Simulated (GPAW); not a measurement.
```
! title: Ballistic transport through CN in line between two Ta chains, cheap and dear
! method: GPAW LCAO, PAW setups; Landauer transmission from Green's functions with principal layers (ASE), zero bias (and 1 further level or step)
! program: GPAW 26.7.0
! settings of one run: DZP basis, PBE, grid spacing 0.18 Å, smearing width 0.1 eV, energies (-2, 2, 0.05) eV, broadening 0.0001 eV, 1×1×2 SCF mesh, 10 k-points along the leads, period 12 Å, temperature 200 K, bias (0.1, 0.2, 0.5, 1, 1.5, 2) V
! cost: 6 runs, 19 min in all on 1 thread of Arm Neoverse V2, shared host (the runs of this entry)
! notes: The geometry was built from estimated bond lengths and not relaxed, so the numbers describe this model structure. The run had no spin polarisation, so a magnetic state, which chains and small molecules with open shells often have, wasn’t tested. Spin-orbit coupling is left out, which matters for the heavy atoms here. The currents use the zero-bias T(E) throughout, which holds only while the bias is small against the distance to the nearest feature.
! conductance: 2.00 G₀
! transmission at the Fermi level, mean of the spins: 2.00
! thermopower: about 0 (under 1.5 μV/K)
CELL_PARAMETERS angstrom
9.00000 0.00000 0.00000
0.00000 9.00000 0.00000
0.00000 0.00000 35.84690
ATOMIC_POSITIONS crystal
Ta 0.50000 0.50000 0.03348
Ta 0.50000 0.50000 0.10043
Ta 0.50000 0.50000 0.16738
Ta 0.50000 0.50000 0.23433
Ta 0.50000 0.50000 0.30128
Ta 0.50000 0.50000 0.36823
Ta 0.50000 0.50000 0.43518
C 0.50000 0.50000 0.48388
N 0.50000 0.50000 0.51680
Ta 0.50000 0.50000 0.56482
Ta 0.50000 0.50000 0.63177
Ta 0.50000 0.50000 0.69872
Ta 0.50000 0.50000 0.76567
Ta 0.50000 0.50000 0.83262
Ta 0.50000 0.50000 0.89957
Ta 0.50000 0.50000 0.96652
```

[Logs are printed without paths, hosts, clocks, repeated set-up lines and the standing remarks that a program may print on its own settings, such as how far it seeks lower states.]

[Hosts, paths, dates, database ids (printed as entryN), source tags and the programs' standing remarks are cut or masked in the printed files.]
